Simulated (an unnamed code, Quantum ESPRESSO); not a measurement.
# Os(0001), 4 layers, one monolayer of H on top sites against a metal electrode, part 5 of 6

How does the Fermi level of Os(0001), 4 layers, one monolayer of H on top sites move as charge is added against a counter-electrode?

Quantum ESPRESSO 7.5; plane-wave DFT, PBE, GBRV ultrasoft pseudopotentials; geometry by the unnamed code with PAW datasets.

So far. Step 8 (SCF with pw.x: charge 0.039 e): Gauss's law asks for a slope of 180.95 q/A = 1.085 eV/Å in the gap; the run gives 1.085. Step 10 (Self-consistent run: constant Fermi level -4.0 eV): Gauss's law asks for a slope of 180.95 q/A = -0.299 eV/Å in the gap; the run gives -0.299.

## (11) Ground state: constant Fermi level -5.5 eV

Contents of mu1.in:

```
&control
  prefix = 'mu1'
  outdir = './out'
  pseudo_dir = './pseudo'
  calculation = 'scf'
  tprnfor = .true.
/
&system
  ibrav = 0
  nat = 5
  ntyp = 2
  ecutwfc = 40
  ecutrho = 200
  occupations = 'smearing'
  smearing = 'mv'
  degauss = 0.02
  assume_isolated = 'esm'
  esm_bc = 'bc3'
  lgcscf = .true.
  gcscf_mu = -5.5
  gcscf_conv_thr = 0.001
/
&electrons
  conv_thr = 1e-09
  mixing_beta = 0.2
  electron_maxstep = 160
  mixing_mode = 'TF'
  diagonalization = 'rmm-davidson'
  diago_rmm_conv = .false.
  diago_full_acc = .true.
/
ATOMIC_SPECIES
  Os  190.2300  os_pbe_v1.2.uspp.F.UPF
  H   1.0080  h_pbe_v1.4.uspp.F.UPF
CELL_PARAMETERS angstrom
  2.74000000001769 0.00000000000000 0.00000000000000
  1.37000000000884 2.37290960638468 0.00000000000000
  0.00000000000000 0.00000000000000 24.48969000000000
ATOMIC_POSITIONS crystal
  Os  0.666666666667 0.666666666667 -0.119650732986
  Os  0.000000000000 0.000000000000 -0.031318459286
  Os  0.666666666667 0.666666666667 0.056804528220
  Os  -0.000000000000 0.000000000000 0.144660346674
  H   -0.000000000000 0.000000000000 0.211526130347
K_POINTS automatic
  12 12 1 0 0 0
```

Command:

```bash
OMP_NUM_THREADS=1 mpirun -n 4 pw.x -nk 4 -in mu1.in > mu1.out
```

The log of the run:

```text
[banner, memory and clock lines left out]
Program PWSCF v.7.5 starts
[...]
Message from routine iosys:
[...]
Message from routine setup:
[...]
number of electrons       =        65.00
     number of Kohn-Sham states=           40
     kinetic-energy cutoff     =      40.0000  Ry
     charge density cutoff     =     200.0000  Ry
[...]
number of k points=    19  Marzari-Vanderbilt smearing, width (Ry)=  0.0200
[...]
Dense  grid:    51371 G-vectors     FFT dimensions: (  24,  24, 216)
[...]
negative rho (up, down):  5.082E-01 0.000E+00
     Starting wfcs are   53 randomized atomic wfcs
[...]
negative rho (up, down):  5.048E-01 0.000E+00
[...]
estimated scf accuracy    <       0.60752545 Ry
[...]
the Fermi energy          =      -6.82531430 eV
[...]
negative rho (up, down):  5.038E-01 0.000E+00
[...]
estimated scf accuracy    <       0.49230932 Ry
[...]
the Fermi energy          =      -3.82558525 eV
[...]
negative rho (up, down):  5.000E-01 0.000E+00
[...]
estimated scf accuracy    <       0.21656051 Ry
[...]
the Fermi energy          =      -6.16225541 eV
[...]
negative rho (up, down):  5.007E-01 0.000E+00
[...]
estimated scf accuracy    <       0.01213537 Ry
[...]
the Fermi energy          =      -6.60401929 eV
[...]
negative rho (up, down):  5.025E-01 0.000E+00
[...]
estimated scf accuracy    <       0.00901545 Ry
[...]
the Fermi energy          =      -5.70950687 eV
[...]
negative rho (up, down):  5.031E-01 0.000E+00
[...]
estimated scf accuracy    <       0.00302303 Ry
[...]
the Fermi energy          =      -5.17144042 eV
[...]
negative rho (up, down):  5.044E-01 0.000E+00
[...]
estimated scf accuracy    <       0.00046819 Ry
[...]
the Fermi energy          =      -5.23702014 eV
[...]
negative rho (up, down):  5.047E-01 0.000E+00
[...]
estimated scf accuracy    <       0.00032607 Ry
[...]
the Fermi energy          =      -5.40669009 eV
[...]
negative rho (up, down):  5.043E-01 0.000E+00
[...]
estimated scf accuracy    <       0.00009018 Ry
[...]
the Fermi energy          =      -5.42456099 eV
[...]
negative rho (up, down):  5.038E-01 0.000E+00
[...]
estimated scf accuracy    <       0.00006541 Ry
[...]
the Fermi energy          =      -5.51782764 eV
[...]
negative rho (up, down):  5.038E-01 0.000E+00
[...]
estimated scf accuracy    <       0.00003559 Ry
[...]
the Fermi energy          =      -5.49144234 eV
[...]
negative rho (up, down):  5.036E-01 0.000E+00
[...]
estimated scf accuracy    <       0.00001190 Ry
[...]
the Fermi energy          =      -5.47058203 eV
[...]
negative rho (up, down):  5.034E-01 0.000E+00
[...]
estimated scf accuracy    <       0.00000703 Ry
[...]
the Fermi energy          =      -5.47196853 eV
[...]
negative rho (up, down):  5.033E-01 0.000E+00
[...]
estimated scf accuracy    <       0.00000511 Ry
[...]
the Fermi energy          =      -5.48466100 eV
[...]
negative rho (up, down):  5.033E-01 0.000E+00
[...]
estimated scf accuracy    <       0.00000601 Ry
[...]
the Fermi energy          =      -5.49059985 eV
[...]
negative rho (up, down):  5.032E-01 0.000E+00
[...]
estimated scf accuracy    <       0.00000118 Ry
[...]
the Fermi energy          =      -5.49001852 eV
[...]
negative rho (up, down):  5.031E-01 0.000E+00
[...]
estimated scf accuracy    <       0.00000055 Ry
[...]
the Fermi energy          =      -5.48858736 eV
[...]
negative rho (up, down):  5.029E-01 0.000E+00
[...]
estimated scf accuracy    <       0.00000023 Ry
[...]
the Fermi energy          =      -5.49256747 eV
[...]
negative rho (up, down):  5.028E-01 0.000E+00
[...]
estimated scf accuracy    <       0.00000018 Ry
[...]
the Fermi energy          =      -5.49298753 eV
[...]
negative rho (up, down):  5.027E-01 0.000E+00
[...]
estimated scf accuracy    <       0.00000008 Ry
[...]
the Fermi energy          =      -5.49498853 eV
[...]
negative rho (up, down):  5.027E-01 0.000E+00
[...]
estimated scf accuracy    <       0.00000005 Ry
[...]
the Fermi energy          =      -5.49493016 eV
[...]
negative rho (up, down):  5.027E-01 0.000E+00
[...]
estimated scf accuracy    <       0.00000003 Ry
[...]
the Fermi energy          =      -5.49483216 eV
[...]
negative rho (up, down):  5.027E-01 0.000E+00
[...]
estimated scf accuracy    <       0.00000001 Ry
[...]
the Fermi energy          =      -5.49619272 eV
[...]
negative rho (up, down):  5.026E-01 0.000E+00
[...]
estimated scf accuracy    <       0.00000001 Ry
[...]
the Fermi energy          =      -5.49679803 eV
[...]
negative rho (up, down):  5.026E-01 0.000E+00
[...]
estimated scf accuracy    <          7.8E-09 Ry
[...]
the Fermi energy          =      -5.49707849 eV
[...]
negative rho (up, down):  5.026E-01 0.000E+00
[...]
estimated scf accuracy    <          3.9E-09 Ry
[...]
the Fermi energy          =      -5.49797430 eV
[...]
negative rho (up, down):  5.026E-01 0.000E+00
[...]
estimated scf accuracy    <          2.4E-09 Ry
[...]
the Fermi energy          =      -5.49866810 eV
[...]
negative rho (up, down):  5.026E-01 0.000E+00
[...]
estimated scf accuracy    <          1.4E-09 Ry
[...]
the Fermi energy          =      -5.49897225 eV
[...]
negative rho (up, down):  5.027E-01 0.000E+00
[...]
the Fermi energy is    -5.4993 ev
!    total energy              =    -795.32936852 Ry
     estimated scf accuracy    <          8.0E-10 Ry
!    total charge of GC-SCF    =      -0.00279719 e
     smearing contrib. (-TS)   =       0.00114233 Ry
     internal energy E=F+TS    =    -795.33051085 Ry
[...]
one-electron contribution =  -90130.94500211 Ry
     hartree contribution      =   45037.84660724 Ry
     xc contribution           =    -150.33337786 Ry
     ewald contribution        =   44448.10013113 Ry
[...]
convergence has been achieved in  29 iterations
     negative rho (up, down):  5.027E-01 0.000E+00
[...]
Total force =     0.024425     Total SCF correction =     0.001431
[...]
```

Hardware: 4 MPI ranks of Arm Neoverse V2, shared host.

Numbers from this step:

| Quantity | Value |
| --- | --- |
| Fermi energy | -5.499 eV |
| charge found by GC-SCF | -0.002797 e |
| vacuum line at the lower end of the cell, over the Fermi level | 5.388 eV |
| slope of the potential above | -0.07780 eV/Å |
| vacuum line at the upper end of the cell, over the Fermi level | 5.499 eV |

Gauss's law asks for a slope of 180.95 q/A = -0.078 eV/Å in the gap; the run gives -0.078.

## (12) SCF with pw.x: between two electrodes with a field of 0.004 Ry/bohr

bc2 puts electrodes at both ends of the cell; esm_efield times the cell length sets the bias between them, and the slab stays neutral.

Contents of bc2.in:

```
&control
  prefix = 'bc2'
  outdir = './out'
  pseudo_dir = './pseudo'
  calculation = 'scf'
  tprnfor = .true.
/
&system
  ibrav = 0
  nat = 5
  ntyp = 2
  ecutwfc = 40
  ecutrho = 200
  occupations = 'smearing'
  smearing = 'mv'
  degauss = 0.02
  assume_isolated = 'esm'
  esm_bc = 'bc2'
  esm_efield = 0.004
/
&electrons
  conv_thr = 1e-07
  mixing_beta = 0.4
  electron_maxstep = 120
  mixing_mode = 'local-TF'
/
ATOMIC_SPECIES
  Os  190.2300  os_pbe_v1.2.uspp.F.UPF
  H   1.0080  h_pbe_v1.4.uspp.F.UPF
CELL_PARAMETERS angstrom
  2.74000000001769 0.00000000000000 0.00000000000000
  1.37000000000884 2.37290960638468 0.00000000000000
  0.00000000000000 0.00000000000000 24.48969000000000
ATOMIC_POSITIONS crystal
  Os  0.666666666667 0.666666666667 -0.165588431667
  Os  0.000000000000 0.000000000000 -0.077256157967
  Os  0.666666666667 0.666666666667 0.010866829540
  Os  -0.000000000000 0.000000000000 0.098722647993
  H   -0.000000000000 0.000000000000 0.165588431667
K_POINTS automatic
  12 12 1 0 0 0
```

Command:

```bash
OMP_NUM_THREADS=1 mpirun -n 4 pw.x -nk 4 -in bc2.in > bc2.out
```

The log of the run:

```text
[banner, memory and clock lines left out]
Program PWSCF v.7.5 starts
[citation notice left out]

[...]
Message from routine setup:
[...]
bravais-lattice index     =            0
     lattice parameter (alat)  =       5.1778  a.u.
     unit-cell volume          =    1074.5129 (a.u.)^3
     number of atoms/cell      =            5
     number of atomic types    =            2
     number of electrons       =        65.00
     number of Kohn-Sham states=           40
     kinetic-energy cutoff     =      40.0000  Ry
     charge density cutoff     =     200.0000  Ry
     scf convergence threshold =      1.0E-07
     mixing beta               =       0.4000
     number of iterations used =            8  local-TF  mixing
     Exchange-correlation=  SLA  PW   PBX  PBC
                           (   1   4   3   4   0   0   0)

     Effective Screening Medium Method
     Boundary Conditions: Metal-Slab-Metal
     total charge in unit cell        =   0.0000
     field strength                   =   0.0040 Ry/a.u.
     grid points for fit at edges     =        4

[...]
PseudoPot. # 1 for Os read from file:
     ./pseudo/os_pbe_v1.2.uspp.F.UPF
     Pseudo is Ultrasoft + core correction, Zval = 16.0
     Generated by new atomic code, or converted to UPF format
     Using radial grid of  983 points,  8 beta functions with:
                l(1) =   0
                l(2) =   0
                l(3) =   1
                l(4) =   1
                l(5) =   2
                l(6) =   2
                l(7) =   3
                l(8) =   3
     Q(r) pseudized with  8 coefficients,  rinner =    1.150   1.150   1.150
                                                       1.150   1.150   1.150
                                                       1.150

     PseudoPot. # 2 for H  read from file:
     ./pseudo/h_pbe_v1.4.uspp.F.UPF
     Pseudo is Ultrasoft, Zval =  1.0
     Generated by new atomic code, or converted to UPF format
     Using radial grid of  615 points,  2 beta functions with:
                l(1) =   0
                l(2) =   0
     Q(r) pseudized with  8 coefficients,  rinner =    0.700

     atomic species   valence    mass     pseudopotential
     Os               16.00   190.23000     Os( 1.00)
     H                 1.00     1.00800     H ( 1.00)

      6 Sym. Ops. (no inversion) found

[...]
number of k points=    19  Marzari-Vanderbilt smearing, width (Ry)=  0.0200
[...]
Dense  grid:    51371 G-vectors     FFT dimensions: (  24,  24, 216)

     Smooth grid:    36919 G-vectors     FFT dimensions: (  24,  24, 192)

     Initial potential from superposition of free atoms

     starting charge      62.9998, renormalised to      65.0000

     negative rho (up, down):  4.989E-01 0.000E+00
     Starting wfcs are   53 randomized atomic wfcs

     Self-consistent Calculation

     iteration #  1     ecut=    40.00 Ry     beta= 0.40
     Davidson diagonalization with overlap
     ethr =  1.00E-02,  avg # of iterations =  2.0

     negative rho (up, down):  4.939E-01 0.000E+00

     total energy              =    -795.29423458 Ry
     estimated scf accuracy    <       0.88918357 Ry

     iteration #  2     ecut=    40.00 Ry     beta= 0.40
[...]
negative rho (up, down):  4.896E-01 0.000E+00

[...]
total energy              =    -795.22959434 Ry
     estimated scf accuracy    <       0.44591590 Ry

     iteration #  3     ecut=    40.00 Ry     beta= 0.40
[...]
negative rho (up, down):  4.966E-01 0.000E+00

[...]
total energy              =    -795.23283508 Ry
     estimated scf accuracy    <       0.12446390 Ry

     iteration #  4     ecut=    40.00 Ry     beta= 0.40
[...]
negative rho (up, down):  4.952E-01 0.000E+00

[...]
total energy              =    -795.31378290 Ry
     estimated scf accuracy    <       0.02534542 Ry

     iteration #  5     ecut=    40.00 Ry     beta= 0.40
[...]
negative rho (up, down):  4.991E-01 0.000E+00

[...]
total energy              =    -795.32620731 Ry
     estimated scf accuracy    <       0.01123771 Ry

     iteration #  6     ecut=    40.00 Ry     beta= 0.40
[...]
negative rho (up, down):  4.997E-01 0.000E+00

[...]
total energy              =    -795.33164607 Ry
     estimated scf accuracy    <       0.03070199 Ry

[...]
iteration # 21     ecut=    40.00 Ry     beta= 0.40
[...]
negative rho (up, down):  4.942E-01 0.000E+00

[...]
total energy              =    -795.32987481 Ry
     estimated scf accuracy    <       0.00000174 Ry

     iteration # 22     ecut=    40.00 Ry     beta= 0.40
[...]
negative rho (up, down):  4.942E-01 0.000E+00

[...]
total energy              =    -795.32988839 Ry
     estimated scf accuracy    <       0.00000081 Ry

     iteration # 23     ecut=    40.00 Ry     beta= 0.40
[...]
negative rho (up, down):  4.942E-01 0.000E+00

[...]
total energy              =    -795.32985747 Ry
     estimated scf accuracy    <       0.00000021 Ry

     iteration # 24     ecut=    40.00 Ry     beta= 0.40
[...]
negative rho (up, down):  4.942E-01 0.000E+00

[...]
End of self-consistent calculation

          k = 0.0000 0.0000 0.0000 (  4569 PWs)   bands (ev):

   -91.0695 -90.8559 -90.6206 -90.5334 -50.7897 -50.3217 -50.0697 -50.0697
   -49.8944 -49.8454 -49.8454 -49.7011 -49.5751 -49.5751 -49.5167 -49.5167
   -14.5813 -13.0634 -11.7748 -11.6841  -9.3463  -7.4652  -7.4652  -7.2566
    -7.2374  -7.2374  -7.2251  -6.5571  -6.5571  -6.4126  -6.4126  -5.8278
    -5.0353  -5.0353  -4.1783  -3.7783  -3.7783  -2.8036  -2.8035  -2.4973

          k = 0.0000 0.0962 0.0000 (  4567 PWs)   bands (ev):

   -91.0655 -90.8523 -90.6170 -90.5299 -50.7730 -50.3281 -50.1114 -50.0830
   -49.9349 -49.8570 -49.8509 -49.7065 -49.6203 -49.5863 -49.5615 -49.5276
   -14.3099 -12.8059 -11.5110 -11.4089  -9.2896  -7.7576  -7.6266  -7.5148
    -7.2532  -7.0771  -7.0552  -6.6827  -6.5045  -6.3680  -6.2134  -5.9644
    -5.2906  -5.1163  -4.7363  -3.8566  -3.7379  -2.8098  -2.4920  -2.4085

[...]
the Fermi energy is    -4.3035 ev

!    total energy              =    -795.32986163 Ry
     estimated scf accuracy    <       0.00000003 Ry
     smearing contrib. (-TS)   =       0.00114361 Ry
     internal energy E=F+TS    =    -795.33100524 Ry

     The total energy is F=E-TS. E is the sum of the following terms:
     one-electron contribution =  -40337.11773065 Ry
     hartree contribution      =   20143.81070531 Ry
     xc contribution           =    -150.33265246 Ry
     ewald contribution        =   19548.30867256 Ry

     convergence has been achieved in  24 iterations

     negative rho (up, down):  4.942E-01 0.000E+00

     Forces acting on atoms (cartesian axes, Ry/au):

     atom    1 type  1   force =     0.00000000    0.00000000    0.01780938
     atom    2 type  1   force =     0.00000000    0.00000000   -0.01729361
     atom    3 type  1   force =     0.00000000    0.00000000    0.00022699
     atom    4 type  1   force =     0.00000000    0.00000000   -0.00121382
     atom    5 type  2   force =     0.00000000    0.00000000    0.00045393

     Total force =     0.024859     Total SCF correction =     0.000804

[...]
```

Hardware: 4 MPI ranks.

This step gave:

```
Fermi energy                                                   : -4.303 eV
slope of the potential below                                   : -0.2195 eV/Å
vacuum line at the lower end of the cell, over the Fermi level : 6.823 eV
slope of the potential above                                   : -0.2195 eV/Å
vacuum line at the upper end of the cell, over the Fermi level : 4.303 eV
```

The potential energy, planar mean oscillates, so the rows of the table below give means over windows of 1.13 Å about each position, cut where the curve ends. Its maxima inside the range that stand out by 2 % of the span (Å: eV): -4.1: -10.6, -3.0: -2.78, -1.9: -11.2, -0.8: -2.98, 0.2: -11.0, 1.4: -2.90, 2.4: -10.7, 5.4: 5.73. Its minima: -4.4: -13.6, -3.6: -14.0, -2.3: -14.4, -1.5: -14.5, -0.1: -14.2, 0.7: -14.2, 2.0: -13.9, 2.8: -13.6.

Electrostatic potential energy of an electron; zero at the Fermi level. The potential energy, planar mean by z; means over each step:

```csv
z (Å),"potential energy, planar mean (eV)"
-11.68,6.70
-10.55,6.45
-9.42,6.20
-8.29,5.95
-7.16,5.68
-6.03,4.82
-4.90,-4.98
-3.77,-11.2
-2.64,-8.32
-1.51,-11.0
-0.38,-8.99
0.75,-9.99
1.88,-9.52
3.01,-7.63
4.14,3.25
5.27,5.64
6.40,5.58
7.53,5.34
8.66,5.09
9.79,4.84
10.92,4.59
12.05,4.40
```

The set field of 0.103 V/Å over 24.5 Å is a bias of 2.52 V; the two ends of the cell differ by 2.52 eV. The slope in the vacuum is 0.219 eV/Å in size, more than the set field: the sheet's own dipole step, 0.63 eV at zero charge, adds to what the vacuum must drop, and the slab carries little of it.

(Continued in part 6 of 6.)

[Logs are printed without paths, hosts, clocks, repeated set-up lines and the standing remarks that a program may print on its own settings, such as how far it seeks lower states.]

[Hosts, paths, dates, database ids (printed as entryN), source tags and the programs' standing remarks are cut or masked in the printed files.]

[Maps of the electrostatic potential energy from the unnamed code leave out the sawtooth potential of an applied field or a dipole correction, so their vacuum need not be flat; planar profiles and work functions include it.]
